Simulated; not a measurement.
## Twisted silicene bilayer, 87.80° (52 atoms): a reference run and its variants

The cell holds 52 atoms: 52 Si. Its edges and angles: a = 13.917 Å, b = 13.917 Å, c = 18.140 Å, α = 90.0°, β = 90.0°, γ = 120.0°. It derives from Si (silicene). Silicene (a = 3.86 Å) under silicene (a = 3.86 Å), bilayer, commensurate cell of 13 unit cells a layer, twist 87.80 deg; facing planes 3.26 Å apart; 14 Å of vacuum; layers as built, displaced by a Gaussian of 0.01 Å. Regions: layer 1, 26 atoms (26 Si); layer 2, 26 atoms (26 Si). Vacuum lies along c.

Geometry: as built.

Reference run: Kohn-Sham DFT, PBE+D3(BJ), PAW (set soft_2), plane waves, cutoff 420 eV, Γ point, gaussian smearing of 0.025 eV.

| Quantity | Value |
| --- | --- |
| r.m.s. force component | 0.2941 eV/Å |
| SCF cycles | 16 |
| time | 22 s on 4 threads of Arm Neoverse V2, shared host |

Q: Estimate how much each variant changes the results, and its time and memory.
- cutoff 350 eV
- functional r2SCAN+D3(BJ) (500 eV)
- functional BLYP+D3(BJ)
- isolated slab (cell lengthened by the program)
- functional PBEsol+D3(BJ)
- spin polarised
- k-mesh 2×2×1
- cutoff 600 eV
- hamiltonian.xc = "r2scan", magnetization.spin_polarized = true and scf.mixing.preconditioner = "none"

Differences are against the plane-wave reference (Kohn-Sham DFT, PBE+D3(BJ), PAW (set soft_2), plane waves), whose r.m.s. force component is 0.294 eV/Å. Energies are set beside the reference only for runs with its functional, potentials and electron count. Times are for 4 threads of Arm Neoverse V2, shared host. The reference's time includes grids, which some other runs skip.

```
                                                                                                  run  Δ force, r.m.s. (meV/Å)  share of r.m.s. force (%)  Δ energy (meV/atom)  cycles     time  host memory (GiB)
                                                                                            reference                        -                          -                    -      16     22 s                2.1
                                                                                        cutoff 350 eV                    0.425                      0.145                 3.64      16     16 s                1.7
                                                                    functional r2SCAN+D3(BJ) (500 eV)                      102                       34.7                    -      16  2.1 min                5.7
                                                                               functional BLYP+D3(BJ)                     30.8                       10.5                    -      13     20 s                2.0
                                                       isolated slab (cell lengthened by the program)                    0.146                     0.0495                0.793      16     42 s                3.4
                                                                             functional PBEsol+D3(BJ)                     29.9                       10.2                    -      18     23 s                2.0
                                                                                       spin polarised                     39.8                       13.5               -0.925      23     57 s                3.3
                                                                                         k-mesh 2×2×1                     97.9                       33.3                 1.01       8     68 s                6.1
                                                                                        cutoff 600 eV                    0.057                     0.0193               -0.218      16     34 s                3.4
hamiltonian.xc = "r2scan", magnetization.spin_polarized = true and scf.mixing.preconditioner = "none"                     88.6                       30.1                    -      48   12 min                6.6
```

Among the changes of functional, dispersion, potentials or spin set against this reference that can be judged, functional r2SCAN+D3(BJ) (500 eV) moves the forces most, by 102 meV/Å r.m.s. (35 %). Left aside, for changing more than the model or being in doubt: hamiltonian.xc = "r2scan", magnetization.spin_polarized = true and scf.mixing.preconditioner = "none" (89 meV/Å). Among numerical settings the force difference runs from 0.057 meV/Å (cutoff 600 eV) to 98 meV/Å (k-mesh 2×2×1). The tighter setting k-mesh 2×2×1 moves forces by 33 %, so the reference isn't converged in that respect. 

[Logs are printed without paths, hosts, clocks, repeated set-up lines and the standing remarks that a program may print on its own settings, such as how far it seeks lower states.]

[Hosts, paths, dates, database ids (printed as entryN), source tags and the programs' standing remarks are cut or masked in the printed files.]
